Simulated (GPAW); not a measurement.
## Quasiparticle gap of HfTe2 (2H monolayer) in GPAW

Aim: the G0W0 gap of HfTe2 (2H monolayer) on LDA, step by step.

Program: GPAW 26.7.0. Level of theory: LDA and many-body steps on it, plane waves. Results are calculated unless marked as measured.

This is a report of a sequence of runs, with most program output left out.

## Step 1: The starting structure

The cell holds 3 atoms: 1 Hf and 2 Te. Its edges and angles: a = 4.156 Å, b = 4.156 Å, c = 15.100 Å, α = 90.0°, β = 90.0°, γ = 120.0°. Vacuum lies along c.

The start is a generated structure, not a measured one. Spin-orbit coupling is left out unless a step names it.

## Step 2: Relaxation

This step: GPAW 26.7.0; DFT, LDA, plane waves, PAW.

Gaps follow bond lengths, so the structure is brought to rest first.

The input, run.py:

```python
import json
import numpy as np
from gpaw.mpi import world
from ase import Atoms
from ase.constraints import FixSymmetry
from ase.filters import FrechetCellFilter
from ase.optimize import BFGS
from gpaw import GPAW, PW, FermiDirac

atoms = Atoms(['Hf', 'Te', 'Te'],
    cell=[[4.1555162000, 0.0000000000, 0.0000000000],
      [-2.0777581000, 3.5987825950, 0.0000000000],
      [0.0000000000, 0.0000000000, 15.1000000000]],
    scaled_positions=[[0.3333333333, 0.6666666667, 0.5000000000],
      [0.6666666667, 0.3333333333, 0.6343494835],
      [0.6666666667, 0.3333333333, 0.3656505165]],
    pbc=(True, True, False))
atoms.set_constraint(FixSymmetry(atoms))
atoms.calc = GPAW(mode=PW(550),
    xc='LDA',
    kpts={'size': (6, 6, 1), 'gamma': True},
    occupations=FermiDirac(0.02),
    convergence={'density': 1e-5},
    txt='relax.txt')
steps = []
opt = BFGS(FrechetCellFilter(atoms, mask=[1, 1, 0, 0, 0, 1]), logfile='bfgs.log')
opt.attach(lambda: steps.append([atoms.get_potential_energy(), atoms.cell[:], atoms.positions.copy(), atoms.get_forces()]))
converged = opt.run(fmax=0.03, steps=50)
res = {'converged': bool(converged), 'steps': steps, 'cell': atoms.cell[:], 'frac': atoms.get_scaled_positions()}

if world.rank == 0:
    with open('result.json', 'w') as f:
        json.dump(res, f, default=lambda x: x.tolist())
```

The run is started by

```
mpirun -n 4 gpaw python run.py
```

The job ended after 41 s (4 MPI ranks of Arm Neoverse V1, shared host; peak memory 0.97 GiB).

Step by step:

| step | energy less that of the first step (eV) | largest force (eV/Å) |
| --- | --- | --- |
| 1 | 0.0000 | 2.3884 |
| 2 | -0.3120 | 2.1479 |
| 3 | -1.2661 | 0.1929 |
| 4 | -1.2676 | 0.1444 |
| 5 | -1.2739 | 0.0110 |
| 6 | -1.2745 | 0.0123 |

The atoms that moved most (Å):

| atom | dx | dy | dz | length |
| --- | --- | --- | --- | --- |
| Te2 | 0.000 | 0.000 | -0.206 | 0.206 |
| Te3 | 0.000 | 0.000 | 0.206 | 0.206 |

The relaxed structure:

```
Hf Te
1.0
     3.81014    0.00000    0.00000
    -1.90507    3.29968    0.00000
     0.00000    0.00000   15.10000
Hf Te
1 2
Direct
  0.33333 0.66667 0.50000
  0.66667 0.33333 0.62074
  0.66667 0.33333 0.37926
```

## Step 3: Ground state

The ground-state density comes first.

The input, run.py:

```python
import json
import numpy as np
from gpaw.mpi import world
from ase import Atoms
from gpaw import GPAW, PW, FermiDirac

atoms = Atoms(['Hf', 'Te', 'Te'],
    cell=[[3.8101409377, 0.0000000000, 0.0000000000],
      [-1.9050704688, 3.2996788440, 0.0000000000],
      [0.0000000000, 0.0000000000, 15.1000000000]],
    scaled_positions=[[0.3333333333, 0.6666666667, 0.5000000000],
      [0.6666666667, 0.3333333333, 0.6207392283],
      [0.6666666667, 0.3333333333, 0.3792607717]],
    pbc=(True, True, False))
calc = GPAW(mode=PW(450),
    xc='LDA',
    kpts={'size': (9, 9, 1), 'gamma': True},
    occupations=FermiDirac(0.001),
    nbands=-7,
    convergence={'density': 1e-6, 'bands': -3},
    maxiter=100,
    txt='gs.txt')
atoms.calc = calc
res = {'energy': atoms.get_potential_energy()}
kpts = calc.get_ibz_k_points()
res['kpts'] = kpts
res['eigenvalues'] = [calc.get_eigenvalues(kpt=k) for k in range(len(kpts))]
res['n_electrons'] = calc.get_number_of_electrons()
calc.write('gs.gpw')

if world.rank == 0:
    with open('result.json', 'w') as f:
        json.dump(res, f, default=lambda x: x.tolist())
```

The run is started by

```
mpirun -n 4 gpaw python run.py
```

Run time: 7.5 s. Hardware: 4 MPI ranks; peak memory 0.75 GiB.

This step gave:

- total energy: -17.92 eV
- gap: 0.1559 eV
- k of the valence top: 0, 0, 0
- k of the conduction bottom: 0.4444, 0, 0
- least direct gap: 0.5455 eV

The gap is indirect, with the least direct gap 0.39 eV higher.

## Step 4: Bands along the symmetry lines

Levels along a band path, at the cheap level, show where the edges lie and whether the meshes to come will hold them.

The input, run.py:

```python
import json
import numpy as np
from gpaw.mpi import world
from gpaw import GPAW

path = [[0.000000, 0.000000, 0.000000],
    [0.062500, 0.000000, 0.000000],
    [0.125000, 0.000000, 0.000000],
    [0.187500, 0.000000, 0.000000],
    [0.250000, 0.000000, 0.000000],
    [0.312500, 0.000000, 0.000000],
    [0.375000, 0.000000, 0.000000],
    [0.437500, 0.000000, 0.000000],
    [0.500000, 0.000000, 0.000000],
    [0.479167, 0.041667, 0.000000],
    [0.458333, 0.083333, 0.000000],
    [0.437500, 0.125000, 0.000000],
    [0.416667, 0.166667, 0.000000],
    [0.395833, 0.208333, 0.000000],
    [0.375000, 0.250000, 0.000000],
    [0.354167, 0.291667, 0.000000],
    [0.333333, 0.333333, 0.000000],
    [0.291667, 0.291667, 0.000000],
    [0.250000, 0.250000, 0.000000],
    [0.208333, 0.208333, 0.000000],
    [0.166667, 0.166667, 0.000000],
    [0.125000, 0.125000, 0.000000],
    [0.083333, 0.083333, 0.000000],
    [0.041667, 0.041667, 0.000000],
    [0.000000, 0.000000, 0.000000]]
calc = GPAW('gs.gpw').fixed_density(kpts=path,
    symmetry='off',
    nbands=22,
    convergence={'bands': 18},
    txt='bands.txt')
res = {}
kpts = calc.get_ibz_k_points()
res['kpts'] = kpts
res['eigenvalues'] = [calc.get_eigenvalues(kpt=k) for k in range(len(kpts))]
res['n_electrons'] = calc.get_number_of_electrons()

if world.rank == 0:
    with open('result.json', 'w') as f:
        json.dump(res, f, default=lambda x: x.tolist())
```

The run is started by

```
mpirun -n 4 gpaw python run.py
```

Wall time 12 s (4 MPI ranks); peak memory 0.84 GiB.

Numbers from this step:

* gap: 0.1529 eV
* k of the valence top: 0, 0, 0
* k of the conduction bottom: 0.4375, 0, 0
* least direct gap: 0.5455 eV

The gap is 0.153 eV, −0.003 eV from the run before at this level.

The electronic bands at the labelled points (eV, zero at the top of the highest filled band):

| point | band 9 | band 10 | band 11 | band 12 | band 13 | band 14 | band 15 | band 16 |
| --- | --- | --- | --- | --- | --- | --- | --- | --- |
| Γ | -0.99 | -0.94 | 0.00 | 0.00 | 1.28 | 3.48 | 3.48 | 3.66 |
| halfway | -2.06 | -0.90 | -0.63 | -0.62 | 0.60 | 2.95 | 3.16 | 3.48 |
| M | -2.66 | -1.51 | -0.73 | -0.38 | 0.17 | 3.30 | 3.45 | 3.75 |
| halfway | -2.59 | -1.89 | -1.80 | -0.73 | 0.79 | 2.94 | 3.71 | 4.09 |
| K | -3.08 | -2.42 | -2.17 | -0.79 | 1.26 | 2.28 | 3.74 | 4.18 |
| halfway | -2.21 | -1.55 | -1.05 | -0.38 | 0.68 | 2.67 | 3.29 | 3.38 |
| Γ | -0.99 | -0.94 | 0.00 | 0.00 | 1.28 | 3.48 | 3.48 | 3.66 |

## Step 5: Empty states on the mesh, 9×9×1 mesh, 318 bands

The sums over transitions need many empty states on a uniform mesh; this step solves for them.

The input, run.py:

```python
import json
import numpy as np
from gpaw.mpi import world
from gpaw import GPAW

calc = GPAW('gs.gpw').fixed_density(kpts={'size': (9, 9, 1), 'gamma': True},
    parallel={'domain': 1, 'band': 1},
    txt='nscf.txt')
calc.diagonalize_full_hamiltonian(nbands=318)
calc.write('full.gpw', mode='all')
res = {}
kpts = calc.get_ibz_k_points()
res['kpts'] = kpts
res['eigenvalues'] = [calc.get_eigenvalues(kpt=k) for k in range(len(kpts))]
res['n_electrons'] = calc.get_number_of_electrons()

if world.rank == 0:
    with open('result.json', 'w') as f:
        json.dump(res, f, default=lambda x: x.tolist())
```

The run is started by

```
mpirun -n 4 gpaw python run.py
```

It took 3.5 min on 4 MPI ranks; peak memory 6.3 GiB.

This step gave:

| Item | Value |
| --- | --- |
| gap | 0.1559 eV |
| k of the valence top | 0, 0, 0 |
| k of the conduction bottom | 0.4444, 0, 0 |
| least direct gap | 0.5455 eV |
| k points computed | 12 |
| lowest point of the top converged band, above the valence top | 76.9463 eV |

On this mesh the gap is 0.156 eV.

## Step 6: Screening and self-energy, 9×9×1 mesh, 143 bands, screening to 48 eV

Now the one-shot GW correction: screening in the RPA, then the self-energy of the levels asked for.

This step: G0W0 on LDA, plane waves, PAW.

The input, run.py:

```python
import json
import numpy as np
from gpaw.mpi import world
from gpaw.response.g0w0 import G0W0

gw = G0W0('full.gpw',
    filename='gw',
    kpts=[0, 9],
    bands=(10, 14),
    ecut=48,
    nbands=143,
    truncation='2D',
    integrate_gamma='sphere',
    q0_correction=True,
    frequencies={'type': 'nonlinear', 'domega0': 0.15, 'omega2': 15.0},
    eta=0.1,
    nblocksmax=True)
gw.calculate()
res = {mode: {k: v for k, v in r.items() if k != 'sigma_eskwn'}
       for mode, r in gw.all_results.items()}

if world.rank == 0:
    with open('result.json', 'w') as f:
        json.dump(res, f, default=lambda x: x.tolist())
```

The run is started by

```
mpirun -n 4 gpaw python run.py
```

Elapsed: 2.9 min, on 4 MPI ranks; peak memory 2.1 GiB.

Numbers from this step:

```
G0W0 gap on the points computed              : 0.4922 eV
least direct G0W0 gap on the computed points : 1.036 eV
Z at the valence top                         : 0.6639
Z at the conduction bottom                   : 0.6472
starting gap on the mesh                     : 0.1559 eV
k of the valence top                         : 0, 0, 0
k of the conduction bottom                   : 0.4444, 0, 0
```

The gap on the mesh goes from 0.16 eV to 0.49 eV, a correction of +0.34 eV.

Limits: finite bands, cutoff and mesh; model gap, bands may invert with spin-orbit coupling; no spin-orbit coupling. v1 is the top filled band, c1 the lowest empty one. Levels before and after the correction, in eV, zero at the valence-band top of each column:

|  | conduction bottom | valence top |
| --- | --- | --- |
| Kohn-Sham | 0.16 | 0.00 |
| G0W0 | 0.49 | 0.00 |

|  | level | energy (eV) |
| --- | --- | --- |
| Kohn-Sham | Γ v2-v1 | 0.000 |
| Kohn-Sham | Γ c1 | 1.281 |
| Kohn-Sham | Γ c2 | 3.478 |
| Kohn-Sham | (0.444 0 0) v2 | -0.726 |
| Kohn-Sham | (0.444 0 0) v1 | -0.390 |
| Kohn-Sham | (0.444 0 0) c1 | 0.156 |
| Kohn-Sham | (0.444 0 0) c2 | 3.270 |
| G0W0 | Γ v2-v1 | 0.000 |
| G0W0 | Γ c1 | 1.725 |
| G0W0 | Γ c2 | 4.088 |
| G0W0 | (0.444 0 0) v2 | -0.980 |
| G0W0 | (0.444 0 0) v1 | -0.544 |
| G0W0 | (0.444 0 0) c1 | 0.492 |
| G0W0 | (0.444 0 0) c2 | 3.960 |

## Step 7: Where the time went

Times are wall times on 4 MPI ranks of Arm Neoverse V1, shared host, good to a factor of about two.

| step | time | share | memory (GiB) |
| --- | --- | --- | --- |
| relaxation | 41 s | 9 % | 0.97 |
| ground state | 7.5 s | 2 % | 0.75 |
| bands along the symmetry lines | 12 s | 3 % | 0.84 |
| empty states on the mesh | 3.5 min | 47 % | 6.3 |
| screening and self-energy | 2.9 min | 39 % | 2.1 |

## Step 8: Summary of results

| Item | Value |
| --- | --- |
| LDA gap | 0.15 eV, indirect |
| G0W0 gap on the mesh | 0.49 eV |
| GW settings | 9×9×1 mesh, 143 bands, screening to 48 eV, full frequency, Hilbert transform |
| known limits | not at the basis limit; model gap, bands may invert with spin-orbit coupling; no spin-orbit coupling |

**Reading.** G0W0 moves the gap on the mesh from 0.16 eV to 0.49 eV (+0.34 eV), with Z of 0.66 and 0.65 at the edges. Only 2 of the mesh's irreducible points were corrected, so a valley elsewhere could overtake. Bands and cutoff are finite, so the gap is not at the basis limit. The miss can reach some tenths of an eV and take either sign; the mesh is an error of its own. These stock PAW sets were not made for GW; the filled d or f shell of Hf and Te lies in the frozen core, which bears on start and correction. In the G0W0 run levels were corrected at 2 k points alone, so a gap called «on the mesh» is the least over those, and an edge elsewhere would be missed. With atoms this heavy and so narrow a gap, spin-orbit coupling can invert the bands. These scalar-relativistic gaps are then model values, not to be set against experiment, and a spin-orbit change taken from DFT can't simply be added.

[Paths, hosts, dates, memory and timing lines, banners, echoed tables and standing remarks are left out of the program output.]

[Logs are printed without paths, hosts, clocks, repeated set-up lines and the standing remarks that a program may print on its own settings, such as how far it seeks lower states.]

[Runs of the session that timed out or met a known fault of the program may be left out.]

[Hosts, paths, dates, database ids (printed as entryN), source tags and the programs' standing remarks are cut or masked in the printed files.]
